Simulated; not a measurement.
**1 ML Cr on Cu(111), fcc site, 3 substrate layers: parallel and opposed starts**

Aim: find out whether 1 ML Cr on Cu(111), fcc site, 3 substrate layers carries moments, and which collinear order costs least.

Calculated with an electronic-structure code; PBE; plane-wave spin-polarised DFT, collinear, PAW, relaxation of atoms; PAW set soft_1.

Report form: the programs' logs are mostly left out.

In doubt: couplings from runs with rigid moments are approximate, which bears on exchange couplings and what follows from them.

## Step 1: Set-up

The cell holds 4 atoms: 3 Cu and 1 Cr. Its edges and angles: a = 2.556 Å, b = 2.556 Å, c = 20.264 Å, α = 90.0°, β = 90.0°, γ = 120.0°. pseudomorphic film on the measured substrate lattice, hard-sphere layer spacings, unrelaxed, 14 A of vacuum. Vacuum lies along c.

Coordinates:

```cif
data_structure
_symmetry_space_group_name_H-M 'P 1'
_symmetry_Int_Tables_number 1
_cell_length_a 2.5562
_cell_length_b 2.5562
_cell_length_c 20.2637
_cell_angle_alpha 90.000
_cell_angle_beta 90.000
_cell_angle_gamma 120.000
_cell_volume 114.67
loop_
_atom_site_label
_atom_site_type_symbol
_atom_site_fract_x
_atom_site_fract_y
_atom_site_fract_z
_atom_site_occupancy
Cu1 Cu 0.00000 0.00000 0.34545 1
Cu2 Cu 0.66667 0.33333 0.44844 1
Cu3 Cu 0.33333 0.66667 0.55144 1
Cr4 Cr 0.00000 0.00000 0.65455 1
```

## Step 2: A first, coarse relaxation

The free atoms are relaxed at fixed cell.

Input file input.yaml:

```yaml
crystal:
  lattice:
    - [2.556191, 0.0, 0.0]
    - [-1.278096, 2.213726, 0.0]
    - [0.0, 0.0, 20.263696]
  atoms:
    - { symbol: Cu, position: [0.0, 0.0, 0.345445] }
    - { symbol: Cu, position: [0.666667, 0.333333, 0.448443] }
    - { symbol: Cu, position: [0.333333, 0.666667, 0.551441] }
    - { symbol: Cr, position: [0.0, 0.0, 0.654555], spin: 2.5 }
magnetization:
  spin_polarized: true
kpoints:
  mp_grid: { grid: [10, 10, 1] }
hamiltonian:
  xc: pbe
  pseudopotentials: { kind: paw, paw: { folder: soft_1 } }
scf:
  occupations: { method: fermi_dirac, width: 0.1 }
  lower_state_search: "off"
relax:
  adjacent_minimum: "off"
  f_tol: 0.05
  max_steps: 40
```

Command:

```bash
> dft run input.yaml --threads 4 --pin off --max-ram 8192MiB --backend cpu --events-out ev --progress --plain --runs-dir out
```

It took 25 s on 4 threads of Arm Neoverse V1, shared host; peak memory 0.47 GiB; 96 s of CPU time.

Relaxation path:

```tsv
step	energy less that of the first step (eV)	largest force component (eV/Å)
1	0.0000	0.1874
2	-0.0030	0.0795
3	-0.0037	0.0014
```

Forces are held to the 6 operations that the run works with; a distortion that breaks them can't arise in this run.

The atoms that moved most (Å):

```tsv
atom	dx	dy	dz	length
Cr4	0.000	0.000	0.034	0.034
Cu1	0.000	0.000	-0.018	0.018
Cu2	0.000	0.000	-0.015	0.015
```

Final coordinates:

```xyz
4
Lattice="2.5562 0.0000 0.0000 -1.2781 2.2137 0.0000 0.0000 0.0000 20.2637" Properties=species:S:1:pos:R:3
Cu    0.0000    0.0000    6.9823
Cu    1.2781    0.7379    9.0724
Cu    0.0000    1.4758   11.1730
Cr    0.0000    0.0000   13.2973
```

The relaxation ends 0.9 meV an atom lower, with a largest force component of 0.0014 eV/Å.

## Step 3: Relaxing the structure

Starting from the last geometry, the atoms are relaxed further.

input.yaml, the sections that differ from step 2:

```yaml
crystal:
  lattice:
    - [2.5561908, 2.9e-07, 0.0]
    - [-1.27809565, 2.21372603, 0.0]
    - [0.0, 0.0, 20.263696]
  atoms:
    - { symbol: Cu, position: [0.0, 0.0, 0.34457029] }
    - { symbol: Cu, position: [0.66666667, 0.33333333, 0.4477193] }
    - { symbol: Cu, position: [0.33333333, 0.66666667, 0.55138125] }
    - { symbol: Cr, position: [0.0, 0.0, 0.65621316], spin: 2.5 }
kpoints:
  mp_grid: { grid: [16, 16, 1] }
relax:
  adjacent_minimum: "off"
  f_tol: 0.01
  max_steps: 60
# magnetization, hamiltonian, scf: as in step 2
```

The job ended after 47 s (4 threads; peak memory 0.56 GiB; 3.1 min of CPU time).

The steps of the relaxation:

```tsv
step	energy less that of the first step (eV)	largest force component (eV/Å)
1	0.0000	0.0557
2	-0.0002	0.0336
3	-0.0002	0.0014
```

The run keeps the 6 symmetry operations that it works with, so distortions that break them were not tested.

First to last step the energy falls by 0.000 eV; the largest move, 0.007 Å, is that of Cu2.

## Step 4: Run 1 (ferro +)

The first start has every moment pointing the same way.

input.yaml, the sections that differ from step 3:

```yaml
crystal:
  lattice:
    - [2.5561908, 2.9e-07, 0.0]
    - [-1.27809565, 2.21372603, 0.0]
    - [0.0, 0.0, 20.263696]
  atoms:
    - { symbol: Cu, position: [0.0, 0.0, 0.34461963] }
    - { symbol: Cu, position: [0.66666667, 0.33333333, 0.44739515] }
    - { symbol: Cu, position: [0.33333333, 0.66666667, 0.55143125] }
    - { symbol: Cr, position: [0.0, 0.0, 0.65643796], spin: 2.5 }
checkpoint:
  write: ground.run
  compress: false
  write_wavefunctions: false
  write_every: 100000
# magnetization, kpoints, hamiltonian, scf: as in step 3
# relax: removed
```

Run time: 27 s. Hardware: 4 threads; peak memory 0.51 GiB.

The site moment vanishes on all atoms.

The run ends non-magnetic by the rule used here (no moment over 0.15 μB; the largest is 0.000).

## Step 5: Run 2 (antiferro q=(0,1/2,0) +−)

Wavevectors q are in fractions of the reciprocal vectors of the first cell as typed.

Now an order with opposed moments, at the same cutoff and smearing.

The cell is doubled to 8 atoms to hold this order.

input.yaml, the sections that differ from step 4:

```yaml
crystal:
  lattice:
    - [2.5561908, 2.9e-07, 0.0]
    - [-2.5561913, 4.42745206, 0.0]
    - [0.0, 0.0, 20.263696]
  atoms:
    - { symbol: Cu, position: [0.0, 0.0, 0.34461963] }
    - { symbol: Cu, position: [0.0, 0.5, 0.34461963] }
    - { symbol: Cu, position: [0.66666667, 0.166666665, 0.44739515] }
    - { symbol: Cu, position: [0.66666667, 0.666666665, 0.44739515] }
    - { symbol: Cu, position: [0.33333333, 0.333333335, 0.55143125] }
    - { symbol: Cu, position: [0.33333333, 0.833333335, 0.55143125] }
    - { symbol: Cr, position: [0.0, 0.0, 0.65643796], spin: 2.5 }
    - { symbol: Cr, position: [0.0, 0.5, 0.65643796], spin: -2.5 }
kpoints:
  mp_grid: { grid: [16, 8, 1] }
# magnetization, hamiltonian, scf, checkpoint: as in step 4
```

The job ended after 42 s (4 threads; peak memory 1.3 GiB).

Site moment by atom:

```tsv
atom	site moment (μB)
Cu1	0.00
Cu2	0.00
Cu3	0.01
Cu4	-0.01
Cu5	-0.01
Cu6	0.01
Cr7	2.37
Cr8	-2.37
```

The run ends antiferromagnetic, with moments up to 2.37 μB, 41.0 meV an atom below the first run in free energy.

## Step 6: The states side by side

Lowest of the starts tried; no proof of the ground state; «order kept» is no where a typed moment turned over or fell under 0.15 μB. Ranking, by row:

```tsv
typed order	final state	order kept	energy over the lowest (meV an atom)	energy (meV a magnetic atom)	largest moment (μB)	net moment (μB a cell)	atoms
antiferro q=(0,1/2,0) +-	antiferromagnetic	yes	0	0	2.37	0	8
ferro +	non-magnetic	no	40.96	163.8	0	0	4
```

## Step 7: What came out

```yaml
lowest_state_found: antiferromagnetic (typed antiferro q=(0,1/2,0) +−)
largest_site_moment_in_that_state: 2.37 μB
net_moment_a_cell_in_that_state: 0 μB
next_state: non-magnetic, 164 meV a magnetic atom higher
```

Of the runs that finished, the antiferromagnetic state from the start «antiferro q=(0,1/2,0) +−» lies lowest, with moments up to 2.37 μB, 164 meV a magnetic atom below the next, a non-magnetic state. That difference is the free energy gained by forming the moments at this smearing; at zero width it is larger. 1 of 2 starts lost or turned typed moments, so their energies belong to the state reached, not the one typed. A coupling run on the lowest state with moments reads a negative rotation (-82 meV a cell at q = (0.36, -0.36, 0.00) of its cell, a point of a coarse mesh), so another order, collinear or not, may lie lower; for orders in the ranking the self-consistent energies outweigh this reading.

Caveats: Only free energies at a smearing of 0.1 eV are compared; with states at the Fermi level the differences shift at zero width. Only 2 distinct collinear end states were compared; further patterns, canted and longer-period orders are not in the ranking. The program's own search for lower states was off in the run that this rests on.

[Logs and program files are shortened in this print: banners, set-up blocks, solver, clock and traceback lines can be left out without a mark of their own.]

[Logs are printed without paths, hosts, clocks, repeated set-up lines and the standing remarks that a program may print on its own settings, such as how far it seeks lower states.]

[Hosts, paths, dates, database ids (printed as entryN), source tags and the programs' standing remarks are cut or masked in the printed files.]

[Where a cell is said to come from a database of computed structures, the database is the Materials Project.]
